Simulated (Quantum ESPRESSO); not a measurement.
# λ and ρ(T) of AlNi (Pm-3m) from pw.x, ph.x and EPW, part 3 of 4

How strongly do phonons scatter the electrons of AlNi (Pm-3m), and how dense must the meshes be?

Quantum ESPRESSO 7.5; DFT LDA, scalar-relativistic, plane waves, PseudoDojo 0.4.1 norm-conserving pseudopotentials.

So far. Step 3 (Ground state): The Fermi level lies at 14.70 eV and the pressure is -0.013 GPa. Step 4 (Phonons on the coarse mesh): The lowest mode off the zone centre lies at 69.0 cm⁻¹ and the highest of all solved modes at 381 cm⁻¹, so the solved wavevectors are stable. The acoustic modes at the centre lie within 23 cm⁻¹ of zero before the sum rule is imposed.

## 7. Wannier functions and couplings

Projections Al s, p and Ni s, p, d start 13 Wannier functions; states up to 2.5 eV over the Fermi level are frozen, and the projected functions are kept without the localisation step. Hamiltonian, force constants and couplings go to real space.

Input file epw1.in:

```
--
 &inputepw
    prefix='x',
    outdir='./tmp',
    dvscf_dir='./save',
    elph=.true.,
    etf_mem=1,
    nbndsub=13,
    bands_skipped='exclude_bands = 1-4',
    use_ws=.true.,
    vme='wannier',
    asr_typ='crystal',
    nk1=8,
    nk2=8,
    nk3=8,
    nq1=4,
    nq2=4,
    nq3=4,
    amass(1)=26.9815,
    amass(2)=58.6934,
    epwwrite=.true.,
    epwread=.false.,
    wannierize=.true.,
    num_iter=0,
    dis_win_max=54.7,
    dis_froz_max=17.196,
    proj(1)='Al:s;p',
    proj(2)='Ni:s;p;d',
    wdata(1)='dis_num_iter = 600',
    wdata(2)='guiding_centres = .true.',
    wdata(3)='num_print_cycles = 50',
    wdata(4)='dis_mix_ratio = 0.7',
    band_plot=.true.,
    filkf='path.dat',
    filqf='path.dat',
    fsthick=100.0,
    efermi_read=.true.,
    fermi_energy=14.6957,
 /
```

Run with:

```sh
OMP_NUM_THREADS=1 mpirun -n 8 epw.x -nk 8 -in epw1.in > epw1.out
```

The program printed:

```text
[the first part of the log is left out]
     Number of WS vectors for phonons      125
     Number of WS vectors for electron-phonon      125
     Maximum number of cores for efficient parallelization      250
     Inside velocity step 1
     Velocity matrix elements calculated
     Writing Hamiltonian, Dynamical matrix and EP vertex in Wann rep to file
     ===================================================================
     Memory usage:  VmHWM =       784Mb
                   VmPeak =      1254Mb
     ===================================================================
     Using q-mesh file: path.dat
     WARNING: q-point weigths do not add up to 1 [loadqmesh_serial]
     Size of q point mesh for interpolation:         64
     Using k-mesh file: path.dat
     WARNING: k-point weigths do not add up to 1 [loadkmesh_para]
     Size of k point mesh for interpolation:         64
     Fermi energy coarse grid =  14.695692 eV
     ===================================================================
     Fermi energy is read from the input file: Ef =  14.695700 eV
     ===================================================================
     Skipping    4 occupied bands:
     The Fermi level will be determined with  13.00000 electrons
              ibndmin =     1  ebndmin =     3.254 eV
              ibndmax =    13  ebndmax =    40.479 eV
     Number of ep-matrix elements per pool :         8112 ~=   63.38 Kb (@ 8 bytes/ DP)
     We only need to compute       64 q-points
     ===================================================================
     Memory usage:  VmHWM =       784Mb
                   VmPeak =      1254Mb
     ===================================================================
```

The job ended after 18 min (8 MPI ranks of Arm Neoverse V2, shared host; 2.4 h of CPU time).

This step gave:

| Quantity | Value |
| --- | --- |
| r.m.s. error of the interpolated bands from 2 eV under to 1 eV over the Fermi level | 3.7 meV |
| largest error in that range | 24.5 meV |
| lowest interpolated frequency on the path | 0 cm⁻¹ |

Electronic bands along the path, in eV, zero at the Fermi level; # counts the bands kept:

```
          point     #3     #4     #5     #6     #7    #8     #9    #10
              Γ  -3.45  -1.61  -1.61  -1.61   5.74  5.74   5.74   8.47
0.56 of the way  -3.16  -2.08  -2.08  -1.55   0.53  7.51   7.51   8.49
              X  -2.94  -2.37  -2.37  -1.51  -0.63  8.50  10.30  10.30
0.44 of the way  -2.76  -2.57  -2.30  -1.81  -0.66  5.56   5.74  11.71
              M  -2.93  -2.93  -2.19  -2.19  -1.03  1.61   2.80  12.73
        halfway  -3.31  -2.41  -1.99  -1.90   1.15  2.84   8.57   9.21
              Γ  -3.45  -1.61  -1.61  -1.61   5.74  5.74   5.74   8.47
0.47 of the way  -3.27  -2.36  -2.23  -2.23   2.54  2.54   4.47  11.12
              R  -4.32  -1.00  -1.00   2.04   2.04  2.04   4.09   4.79
        halfway  -3.39  -2.35  -2.21  -1.28  -0.54  5.59   5.61   6.43
              X  -2.94  -2.37  -2.37  -1.51  -0.63  8.50  10.30  10.30
```

The same for Wannier interpolation:

| point | #3 | #4 | #5 | #6 | #7 | #8 | #9 | #10 |
| --- | --- | --- | --- | --- | --- | --- | --- | --- |
| Γ | -3.45 | -1.61 | -1.61 | -1.61 | 5.74 | 5.74 | 5.74 | 14.52 |
| X | -2.94 | -2.37 | -2.37 | -1.51 | -0.63 | 13.32 | 13.32 | 14.55 |
| M | -2.93 | -2.93 | -2.19 | -2.19 | -1.03 | 1.61 | 3.24 | 12.73 |
| Γ | -3.45 | -1.61 | -1.61 | -1.61 | 5.74 | 5.74 | 5.74 | 14.52 |
| R | -4.32 | -1.00 | -1.00 | 2.04 | 2.04 | 2.04 | 4.09 | 4.87 |
| X | -2.94 | -2.37 | -2.37 | -1.51 | -0.63 | 13.32 | 13.32 | 14.55 |

Phonon branches along the path, in cm⁻¹:

```csv
point,branch 1,branch 2,branch 3,branch 4,branch 5,branch 6
Γ,0,0,0,310,310,310
0.56 of the way,136,136,157,292,292,342
X,178,178,211,276,276,382
0.44 of the way,139,171,188,272,324,378
M,135,135,202,267,369,369
halfway,72,161,175,284,330,339
Γ,0,0,0,310,310,310
0.47 of the way,109,109,180,326,326,328
R,170,170,170,350,350,350
halfway,146,150,151,315,327,371
X,178,178,211,276,276,382
```

The phonon branches as a text plot (rows in cm⁻¹):

```
    374 |      *************                              *******
    358 |     *        **   ***                  *********
    342 |    *        *        **             ****** *****
    326 |  **        *          ***        ***           ***
    310 |***        *            ************              ***
    294 |   **     *             **      **                 ***
    278 |     ********       ****                             ***
    262 |             *******
    246 |
    231 |
    215 |       **                                              *
    199 |      *  **  ********                                 *
    183 |     *  *****        * *         ****                * *
    167 |      ** ** **       ****            **  ******    ****
    151 |    **     *  *    **    *      *      ***     *****
    135 |   **       *******                   **
    119 |   *               *    * *    *     *
    103 |  *                 **   *         **
     87 |  *                   *   **  *   *
     72 | *                     *        **
     56 | *                         *   *
     40 |*                       **  * *
     24 |*                         ***
      8 |                            **
         Γ       X        M           Γ             R           X
```

Near the Fermi level the interpolated bands miss those of pw.x by 4 meV r.m.s. and 24 meV at most, each level matched to the nearest interpolated one; the r.m.s. value is under the 60 meV set for going on.

## 8. Coupling and Tc: fine k 16×16×16, q 8×8×8, width 0.15 eV, window 0.61 eV

The couplings are interpolated to a fine mesh near the Fermi level; their sum gives α²F and λ, and the linearised gap equation gives Tc.

Input file a2f-1.in:

```
--
 &inputepw
    prefix='x',
    outdir='./tmp',
    dvscf_dir='./save',
    elph=.true.,
    etf_mem=1,
    nbndsub=13,
    bands_skipped='exclude_bands = 1-4',
    use_ws=.true.,
    vme='wannier',
    asr_typ='crystal',
    nk1=8,
    nk2=8,
    nk3=8,
    nq1=4,
    nq2=4,
    nq3=4,
    amass(1)=26.9815,
    amass(2)=58.6934,
    epwwrite=.false.,
    epwread=.true.,
    wannierize=.false.,
    nkf1=16,
    nkf2=16,
    nkf3=16,
    nqf1=8,
    nqf2=8,
    nqf3=8,
    mp_mesh_k=.true.,
    ephwrite=.true.,
    eliashberg=.true.,
    liso=.true.,
    limag=.true.,
    tc_linear=.true.,
    tc_linear_solver='lapack',
    fsthick=0.61,
    degaussw=0.15,
    degaussq=0.5,
    nqstep=500,
    muc=0.13,
    wscut=0.3,
    nsiter=500,
    nstemp=7,
    temps=0.5 1.0 2.0 4.0 8.0 16.0 32.0,
 /
```

Run with:

```sh
OMP_NUM_THREADS=1 mpirun -n 8 epw.x -nk 8 -in a2f-1.in > a2f-1.out
```

The program printed:

```text
[the first part of the log is left out]
            Electron smearing (eV) =    0.150000000000000D+00
                 Fermi window (eV) =    0.610000000000000D+00
     Finish writing .ephmat files
     ===================================================================
     Memory usage:  VmHWM =        83Mb
                   VmPeak =       558Mb
     ===================================================================
     Finish writing dos file x.dos
     Finish writing phdos files x.phdos and x.phdos_proj
     ===================================================================
     Solve isotropic Eliashberg equations
     ===================================================================
     Finish reading freq file
                  Fermi level (eV) =     1.4759232032E+01
     DOS(states/spin/eV/Unit Cell) =     3.8541464246E-01
            Electron smearing (eV) =     1.5000000000E-01
                 Fermi window (eV) =     6.1000000000E-01
     Nr irreducible k-points within the Fermi shell =        71 out of       165
           2 bands within the Fermi window
     Finish reading egnv file
     Max nr of q-points =       304
     Finish reading ikmap files
     Start reading .ephmat files
     Finish reading .ephmat files
     a2f file is not found to estimate initial gap: calculating a2f files
     Finish reading a2f file
     Electron-phonon coupling strength =    0.2571020
     Estimated Tc using McMillan expression =   0.0009 K for muc =   0.1300
     Estimated Tc using Allen-Dynes modified McMillan expression =   0.0009 K
     Estimated Tc using SISSO machine learning model =   0.0010 K
     Estimated w_log =  20.3173 meV
     Estimated BCS superconducting gap using McMillan Tc =   0.0001 meV
     WARNING WARNING WARNING
     The code may crash since tempsmin =    0.500 K is larger than McMillan Tc =     0.001 K
     Start: Solving (isotropic) linearized Eliashberg equation with solver = lapack
     For the first Temp.    0.50  K
       Total number of frequency points nsiw(     1) =   1108
       Cutoff frequency wscut =     0.3001
     Superconducting transition temp. Tc is the one which has Max. eigenvalue close to 1
      -----------------------------------------------------------------
             Temp.       Max.         nsiw     wscut    Nr. of iters
             (K)       eigenvalue    (itemp)   (eV)      to Converge
      -----------------------------------------------------------------
             0.50      0.5903884     1108      0.3001        1
             1.00      0.5015394      554      0.3002        1
             2.00      0.4129070      277      0.3005        1
             4.00      0.3249141      139      0.3021        1
             8.00      0.2371490       69      0.3010        1
            16.00      0.1523028       35      0.3075        1
            32.00      0.0735275       17      0.3032        1
      -----------------------------------------------------------------
     Finish: Solving (isotropic) linearized Eliashberg equation
```

It took 2.1 min on 8 MPI ranks.

This step gave:

```yaml
coupling_constant_lambda: 0.2571
log_mean_phonon_energy_omega_log: 20.32 meV
density_of_states_at_the_fermi_level: 0.3854 states/eV a spin and cell
fermi_level_on_the_fine_mesh: 14.76 eV
```

The a2F has structure finer than the step of the table below, so its rows give means over 2 meV, whole bins alone (the curve runs from 0.104 to 51.7 meV). Peaks (meV: height): 10.5: 0.0789, 14.3: 0.124, 16.8: 0.321, 18.0: 0.256, 37.2: 0.0762, 40.9: 0.192, 45.1: 0.231.

Table of a2F by phonon energy; means over each step:

```csv
phonon energy (meV),a2F
2,5.0e-5
4,0.00141
6,2.5e-6
8,0.00859
10,0.0396
12,0.0133
14,0.0829
16,0.151
18,0.232
20,0.189
22,0.128
24,0.0453
26,0.00106
28,8.3e-6
30,0
32,4.9e-4
34,0.0133
36,0.0391
38,0.0513
40,0.0823
42,0.101
44,0.107
46,0.127
48,0.0268
50,0
```

λ = 0.257 and ħω_log = 20.3 meV. The eigenvalue stays under 1 down to 0.5 K.

## 9. Resistivity: fine k 20×20×20, q 10×10×10, adaptive width, window 0.32 eV

The Boltzmann equation is solved by iteration on a fine mesh; only states within the window around the Fermi level enter.

Input file bte-1.in:

```
--
 &inputepw
    prefix='x',
    outdir='./tmp',
    dvscf_dir='./save',
    elph=.true.,
    etf_mem=1,
    nbndsub=13,
    bands_skipped='exclude_bands = 1-4',
    use_ws=.true.,
    vme='wannier',
    asr_typ='crystal',
    nk1=8,
    nk2=8,
    nk3=8,
    nq1=4,
    nq2=4,
    nq3=4,
    amass(1)=26.9815,
    amass(2)=58.6934,
    epwwrite=.false.,
    epwread=.true.,
    wannierize=.false.,
    nkf1=20,
    nkf2=20,
    nkf3=20,
    nqf1=10,
    nqf2=10,
    nqf3=10,
    mp_mesh_k=.true.,
    scattering=.true.,
    iterative_bte=.true.,
    epmatkqread=.false.,
    assume_metal=.true.,
    int_mob=.false.,
    carrier=.false.,
    ngaussw=-99,
    mob_maxiter=200,
    broyden_beta=0.7,
    fsthick=0.32,
    degaussw=0.0,
    nstemp=6,
    temps=150 200 273 300 400 500,
    restart=.false.,
    selecqread=.false.,
 /
```

Run with:

```sh
OMP_NUM_THREADS=1 mpirun -n 8 epw.x -nk 8 -in bte-1.in > bte-1.out
```

The program printed:

```text
[the first part of the log is left out]
     =============================================================================================
     Start solving iterative Boltzmann Transport Equation
     =============================================================================================
     Iteration number:         1
     =============================================================================================
       Temp     Fermi        DOS        Population SR                 Conductivity
        [K]      [eV]    [states/Ry] [carriers per cell]               [Ohm.cm]^-1
     =============================================================================================
      150.000  14.7463   0.48564E+00  -0.31974E-13    0.478322E+06   -0.106862E-11    0.000000E+00
                                      -0.28422E-13    0.106862E-11    0.478322E+06    0.000000E+00
                                       0.00000E+00    0.000000E+00    0.000000E+00    0.478322E+06
      200.000  14.7473   0.43220E+00   0.10658E-13    0.338809E+06   -0.160292E-11    0.000000E+00
                                      -0.17764E-14    0.187008E-11    0.338809E+06    0.000000E+00
                                       0.00000E+00    0.000000E+00    0.000000E+00    0.338809E+06
      273.000  14.7487   0.11344E+01  -0.88818E-14    0.222382E+06    0.106862E-11    0.000000E+00
                                      -0.14211E-13    0.000000E+00    0.222382E+06    0.000000E+00
                                       0.00000E+00    0.000000E+00    0.000000E+00    0.222382E+06
      300.000  14.7492   0.17974E+01   0.53291E-14    0.195434E+06   -0.267154E-12    0.000000E+00
                                       0.33087E-22   -0.267154E-12    0.195434E+06    0.995226E-21
                                       0.66174E-23    0.000000E+00   -0.995226E-21    0.195434E+06
      400.000  14.7511   0.91274E+01   0.88818E-15    0.133718E+06    0.000000E+00    0.000000E+00
                                       0.35527E-14    0.801462E-12    0.133718E+06    0.000000E+00
                                       0.00000E+00    0.000000E+00    0.000000E+00    0.133718E+06
      500.000  14.7532   0.20407E+02  -0.62172E-14    0.101821E+06    0.400731E-12    0.000000E+00
                                       0.13323E-14   -0.200365E-12    0.101821E+06    0.000000E+00
                                       0.00000E+00    0.000000E+00    0.000000E+00    0.101821E+06
                                                      0.478322E+06    Max error
     [...]
     Iteration number:        18
     =============================================================================================
       Temp     Fermi        DOS        Population SR                 Conductivity
        [K]      [eV]    [states/Ry] [carriers per cell]               [Ohm.cm]^-1
     =============================================================================================
      150.000  14.7463   0.48564E+00   0.49738E-13    0.507795E+06    0.000000E+00    0.000000E+00
                                      -0.71054E-14   -0.213723E-11    0.507795E+06    0.000000E+00
                                       0.00000E+00    0.000000E+00    0.000000E+00    0.507795E+06
      200.000  14.7473   0.43220E+00  -0.35527E-14    0.361722E+06    0.160292E-11    0.000000E+00
                                      -0.12434E-13   -0.801462E-12    0.361722E+06    0.000000E+00
                                       0.00000E+00    0.000000E+00    0.000000E+00    0.361722E+06
      273.000  14.7487   0.11344E+01   0.53291E-14    0.238582E+06   -0.534308E-12    0.000000E+00
                                      -0.10658E-13   -0.534308E-12    0.238582E+06    0.000000E+00
                                       0.00000E+00    0.000000E+00    0.000000E+00    0.238582E+06
      300.000  14.7492   0.17974E+01   0.12434E-13    0.209899E+06   -0.534308E-12    0.000000E+00
                                      -0.17764E-14    0.534308E-12    0.209899E+06    0.000000E+00
                                       0.00000E+00    0.000000E+00    0.000000E+00    0.209899E+06
      400.000  14.7511   0.91274E+01   0.88818E-15    0.143926E+06    0.267154E-12    0.000000E+00
                                      -0.59557E-22    0.000000E+00    0.143926E+06    0.000000E+00
                                       0.19852E-22    0.000000E+00    0.000000E+00    0.143926E+06
      500.000  14.7532   0.20407E+02  -0.17764E-14    0.109674E+06    0.199045E-20   -0.995226E-21
                                      -0.17764E-14    0.133577E-12    0.109674E+06    0.000000E+00
                                       0.00000E+00    0.000000E+00    0.000000E+00    0.109674E+06
                                                      0.997738E-06    Max error
```

It took 3.6 min on 8 MPI ranks.

Numbers from this step:

```
iterations           : 18
resistivity at 300 K : 4.764 μΩ cm
```

Resistivity, by row:

| T (K) | rho_xx (μΩ cm) | rho_yy | rho_zz | relaxation-time approximation, mean of the axes (μΩ cm) |
| --- | --- | --- | --- | --- |
| 150 | 1.969 | 1.969 | 1.969 | 1.702 |
| 200 | 2.765 | 2.765 | 2.765 | 2.371 |
| 273 | 4.191 | 4.191 | 4.191 | 3.571 |
| 300 | 4.764 | 4.764 | 4.764 | 4.053 |
| 400 | 6.948 | 6.948 | 6.948 | 5.887 |
| 500 | 9.118 | 9.118 | 9.118 | 7.706 |

ρ(300 K) = 4.76 μΩ cm; the relaxation-time start gave 4.05. One mesh does not show convergence. The largest adaptive width printed is 0.36 eV, against a window of 0.32 eV outside which no state is counted.

[end of part 3 of 4]

[The logs of pw.x and epw.x are selected lines.]

[Logs are printed without paths, hosts, clocks, repeated set-up lines and the standing remarks that a program may print on its own settings, such as how far it seeks lower states.]

[Hosts, paths, dates, database ids (printed as entryN), source tags and the programs' standing remarks are cut or masked in the printed files.]
